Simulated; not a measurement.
Records of electronic-structure calculations.

```xyz
2
Lattice="2.932 0.000 0.000 0.000 2.932 0.000 0.000 0.000 2.932" Properties=species:S:1:pos:R:3 pbc="T T T" subject="YN (model cell, started as CsCl type): phonons and vibrational spectra" method="DFT LDA, scalar-relativistic, plane waves, PAW" program="unnamed code" settings_of_one_run="cutoff 420 eV, 12×12×12 k-mesh, 4×4×4 q-mesh, Methfessel-Paxton occupations, smearing width 0.15 eV" cost="5 runs, 1.8 min in all on 4 threads of Intel Xeon Platinum 8259CL at 2.50GHz (Skylake/Cascade Lake), shared host (the runs of this entry)" notes="The structure was built from a prototype and need not be the compound’s stable phase. The program’s warnings: vibrations at or below zero. With no gap, or one that is small against the smearing, the frequencies hang on the k mesh and the smearing, most of all near Kohn anomalies. The starting cell was built on a prototype and not taken from a measurement, so the phase need not exist. These are harmonic frequencies at zero temperature: anharmonic shifts, linewidths and thermal expansion are left out." space_group_after_relaxation_within_0p01_a="Pm-3m" volume_per_atom="12.6 Å³" electronic_character="no gap on this mesh" highest_optical_mode_at_the_zone_centre_no_lo_to_term="-214 cm⁻¹" lowest_optical_zone_centre_mode="-214 cm⁻¹" lowest_mode_on_the_q_mesh_acoustic_modes_at_gamma_apart="-271 cm⁻¹" highest_frequency_on_the_path_or_at_a_solved_wavevector="552 cm⁻¹" imaginary_modes_on_the_4x4x4_q_mesh="yes"
Y     0.000    0.000    0.000
N     1.466    1.466    1.466
```

[Logs are printed without paths, hosts, clocks, repeated set-up lines and the standing remarks that a program may print on its own settings, such as how far it seeks lower states.]

[Hosts, paths, dates, database ids (printed as entryN), source tags and the programs' standing remarks are cut or masked in the printed files.]
